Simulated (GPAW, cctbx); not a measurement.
# NbC under hydrostatic strain (PBE): the 111 structure factor

Question: how do the X-ray and electron structure factors of 111 follow the lattice constant, and does the bonding part keep its size?

NbC (Fm-3m, 8 atoms in the cube) is run at 7 fixed lattice constants; settings at the smallest: PBE, 600 eV, 12×12×12 k-points, Fermi–Dirac width 0.1 eV. All densities: GPAW, PBE, all-electron density rebuilt from PAW, static atoms, no spin–orbit coupling; “free” means superposed spherical PBE atoms. F and V are absolute values.

```csv
a (Å),d (Å),F free (e),F crystal (e),ΔF (e),V free (V),V crystal (V),Δρ at the bond midpoint (e/Å³)
4.3200,2.4942,114.80,112.82,-1.98,8.913,9.613,+0.01
4.3875,2.5331,115.25,113.26,-1.99,8.619,9.311,+0.02
4.4460,2.5669,115.63,113.63,-1.99,8.375,9.060,+0.02
4.5000,2.5981,115.97,113.97,-2.00,8.158,8.837,+0.02
4.6170,2.6656,116.69,114.68,-2.01,7.715,8.378,+0.03
4.6800,2.7020,117.06,115.05,-2.01,7.489,8.145,+0.03
```

**Problem.** Fit |V(111)| of the crystal against a and predict it at a = 4.5585 Å.

Take x = a − 4.5. Least squares by hand for |V| = A + B·x, n = 6: Σx = -0.04950, Σy = 53.3440, Σx² = 0.094061, Σxy = -0.8207. B = (nΣxy − ΣxΣy)/(nΣx² − (Σx)²) = -4.0645, A = (Σy − BΣx)/n = 8.8571. Residuals: +0.024, -0.003, -0.017, -0.020, -0.004, +0.019 V.

At x = 0.0585 the line gives 8.619 V.

A parabola through the same points has an x² coefficient of +1.3102 (r.m.s. residual 0.000, against 0.017 for the line) and gives 8.603 V.

The withheld run gives 8.603 V: the line misses by +0.016 and the parabola by 0.000 V, on a range of 1.468 V across the series. Its full row: a (Å) 4.5585, d (Å) 2.6319, F free (e) 116.33, F crystal (e) 114.33, ΔF (e) -2.00, V free (V) 7.932, V crystal (V) 8.603, Δρ at the bond midpoint (e/Å³) +0.03.

|V| falls by 0.183 V, or 2.1 %, for each per cent of expansion. The bonding part ΔF goes from -1.98 e at the smallest cell to -2.01 e at the largest, nearly constant. In V it is worth +7.9 to +8.8 %.

Wall times in the study that this comes from, which may hold more runs than are used here (NbC), on shared hosts:

| program | run | level | atoms | k-mesh | cutoff | hardware | runs | wall time |
| --- | --- | --- | --- | --- | --- | --- | --- | --- |
| GPAW | SCF and density | PBE | 2 | 12×12×12 | 600 eV | 4 MPI ranks of Arm Neoverse N1 | 2 | 18 to 20 s each |
| cctbx | structure factors | – | – | – | – | 1 thread of Arm Neoverse N1 | 7 | 0.36 to 0.61 s each |
| GPAW | SCF and density | PBE | 2 | 11×11×11 | 600 eV | 4 MPI ranks of Arm Neoverse N1 | 5 | 13 to 19 s each |

Each time is that of one step. Some steps read the files of earlier runs, which need not all be listed here.

[Logs are printed without paths, hosts, clocks, repeated set-up lines and the standing remarks that a program may print on its own settings, such as how far it seeks lower states.]
